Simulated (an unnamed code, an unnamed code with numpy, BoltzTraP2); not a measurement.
# NaLiCl2 (invented, CuAu-ordered zincblende type): |S| of electrons against n = N_ionised, fitted and tested on a withheld row

System: NaLiCl2 (invented, CuAu-ordered zincblende type), 1 Li, 1 Na and 2 Cl in the cell, space group P-4m2. Cell as run: a = 4.124, b = 4.124, c = 5.974 Å, angles 90.0, 90.0, 90.0°, 4 atoms. From the study “NaLiCl2 (invented, CuAu-ordered zincblende type): polar coupling, polarons and model mobilities”.

Method: DFT PBE, scalar-relativistic, plane waves, PAW (unnamed code). Settings shared by all rows: cutoff 420 eV. The relaxation-time mobilities include in-scattering, computed again from the inputs after a first pass without it. The continuum model cannot tell whether a carrier traps itself on a few atoms, as holes do in many halides and oxides. Two models stand side by side: the polaron model dresses the carrier and counts polar modes alone, while the relaxation-time model keeps the bare mass and adds acoustic and impurity scattering, so their mobilities need not agree. Hellwarth's formula also reads low where kT is well under the phonon energy, by about 3kT/2ħω. These are closed-form models on parabolic, isotropic bands, good for trends.

Parabolic valleys; elastic rates added, polar scattering with in-scattering (Rode's ladder).

The table, with one value held back:

| n = N_ionised (cm⁻³) | \|S\| of electrons (μV/K) |
| --- | --- |
| 1.000e15 | 955 |
| 1.000e16 | 759 |
| 1.000e17 | ? |
| 1.000e18 | 383 |
| 1.000e19 | 202 |
| 1.000e20 | 72 |

Q: What |S| of electrons should the row at n = N_ionised = 1.000e17 cm⁻³ hold? Fit a suitable law to the other rows.

**Law.** For a non-degenerate semiconductor the Seebeck coefficient moves by (k/e) ln 10 = 198 μV/K for each decade of carriers, a straight line in log10 n. Only rows with |S| over 200 μV/K (a picked bound, near the onset of degeneracy) and past any maximum of |S| are used. In symbols, S = c0 + c1 log10 n, with |S| of electrons in μV/K.

**Fit.** Least squares on 4 rows: the means are 17 for log10 n and 574.75 for the value; the sums about the means are Sxx = 10 and Sxy = -1882. So c1 = Sxy/Sxx = -188.2 and c0 = 574.75 − c1 × 17 = 3774.15.

| n = N_ionised (cm⁻³) | log10 n | computed | fit | computed − fit |
| --- | --- | --- | --- | --- |
| 1.000e15 | 15 | 955 | 951.2 | 3.8 |
| 1.000e16 | 16 | 759 | 763.0 | -4.0 |
| 1.000e18 | 18 | 383 | 386.6 | -3.6 |
| 1.000e19 | 19 | 202 | 198.4 | 3.6 |

The slope is -188 μV/K a decade, 95 % of the non-degenerate 198.

**Prediction.** At n = N_ionised = 1.000e17 cm⁻³, log10 n = 17, so the law predicts 574.8 μV/K. The computed value is 566 μV/K, 8.8 below the prediction (1.5 % of it). The row lies between fitted rows, so this is an interpolation. The miss is 2.3 times the rms residual of the fit, 3.8.

Measured cost of this study's runs, whether or not they are used above (PBE, NaLiCl2, 4 atoms), all on 2 threads of Arm Neoverse V2, shared host:

| program | run | k-mesh | cutoff | dense mesh | runs | wall time |
| --- | --- | --- | --- | --- | --- | --- |
| unnamed code | SCF | 4×4×4 | 420 eV | – | 1 | 1.2 s |
| unnamed code | cell relaxation | 6×6×4 | 420 eV | – | 3 | 8.8 to 14 s each |
| unnamed code | SCF, dense-mesh levels and bands, from a saved state | 6×6×4 | 420 eV | 14×14×10 | 1 | 19 s |
| unnamed code | SCF and states at listed k-points, from a saved state | 6×6×4 | 420 eV | – | 1 | 9 s |
| BoltzTraP2 | BoltzTraP2 interpolation and integration | – | – | 14×14×10 | 1 | 3.6 s |
| unnamed code | relaxation of atoms and states at listed k-points | 4×4×4 | 420 eV | – | 6 | 3.3 to 6.6 s each |
| unnamed code | DFPT phonons | 6×6×4 | 420 eV | – | 1 | 58 s |

[Hosts, paths, dates, database ids (printed as entryN), source tags and the programs' standing remarks are cut or masked in the printed files.]
